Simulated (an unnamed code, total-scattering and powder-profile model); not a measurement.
# One structure, several PDFs: BaBe3C

Space group Pm-3m (no. 221), a = 4.0470 Å.

| site | atom | x | y | z |
| --- | --- | --- | --- | --- |
| 1a | Ba | 0 | 0 | 0 |
| 1b | C | 1/2 | 1/2 | 1/2 |
| 3c | Be | 1/2 | 1/2 | 0 |

The structure is made up (other elements in a known structure type) and was relaxed with DFT (PBE) in that symmetry; it need not be stable.

G(r) = 4πr[ρ(r) − ρ₀] is calculated in real space: each pair gives a Gaussian of variance (Ui + Uj)(1 − δ₂/r² + Qbroad²r²) and weight bi bj/⟨b⟩², damped by exp(−(Qdamp r)²/2) and cut at Qmax. Base settings: X-ray weights (bi = Z), Uiso Ba 0.0046, C 0.0084, Be 0.0089 Å², Qmax 22 Å⁻¹, Qdamp 0.045 Å⁻¹, Qbroad 0.017 Å⁻¹, δ₂ 0 Å², r up to 20.0 Å.

Maxima of clear prominence from the shortest distance on (24 at most), r in Å (G in Å⁻²): 2.85 (3.5), 3.49 (1.3), 4.05 (13.2), 4.97 (2.4), 5.72 (18.3), 6.39 (0.2), 6.69 (1.7), 7.00 (6.8), 7.57 (2.1), 8.10 (1.2), 9.04 (21.5), 9.48 (-4.4), 9.92 (17.2), 10.34 (2.3), 11.08 (-3.2), 11.45 (1.6), 12.13 (17.9), 12.80 (9.3), 13.41 (9.0), 14.56 (8.4), 15.14 (18.3), 15.52 (-2.1), 15.98 (-4.9), 16.68 (15.6).

Change: Uiso to Ba 0.0092, C 0.0168, Be 0.0178.

Maxima: 2.85 (1.7), 3.50 (0.1), 4.05 (8.7), 4.95 (0.4), 5.72 (12.1), 6.98 (4.2), 7.56 (-0.4), 8.10 (-1.0), 9.04 (14.6), 9.92 (10.6), 10.37 (0.3), 11.45 (-0.7), 12.12 (12.5), 12.79 (4.9), 13.41 (4.9), 14.56 (5.8), 15.13 (11.9), 16.67 (10.1), 17.20 (4.4), 17.57 (2.6), 18.54 (9.0). Against the base, the maximum nearest 2.85 Å goes from 3.5 to 1.7 Å⁻² (shells may merge or split there), the r.m.s. of G beyond 14.0 Å goes from 6.05 to 4.62, the largest change of G is -6.9 Å⁻², at 9.1 Å and the ripple well below the shortest distance goes from 0.05 to 0.01. Widths go as √(Ui + Uj), so peaks sink and close shells merge.

Change: Uiso to Ba 0.0184, C 0.0336, Be 0.0356.

Maxima: 2.85 (0.5), 4.04 (5.3), 4.93 (-1.0), 5.72 (7.2), 6.95 (2.5), 8.09 (-2.0), 9.03 (9.4), 9.93 (6.4), 12.12 (8.1), 12.79 (2.2), 13.40 (1.9), 14.58 (3.3), 15.13 (7.2), 16.68 (5.6), 17.23 (2.6), 18.54 (5.1). Against the base, the maximum nearest 2.85 Å goes from 3.5 to 0.5 Å⁻² (shells may merge or split there), the r.m.s. of G beyond 14.0 Å goes from 6.05 to 3.57, the largest change of G is -12.1 Å⁻², at 9.1 Å and the ripple well below the shortest distance goes from 0.05 to 0.00. Widths go as √(Ui + Uj), so peaks sink and close shells merge.

Measured cost of a run of the study that this comes from (unnamed code, cell relaxation, PBE, BaBe3C, 5 atoms, k-mesh 6×6×6, cutoff 420 eV): 6 s on 4 threads of Arm Neoverse V1, shared host.

[A formula made up here can match a known compound.]
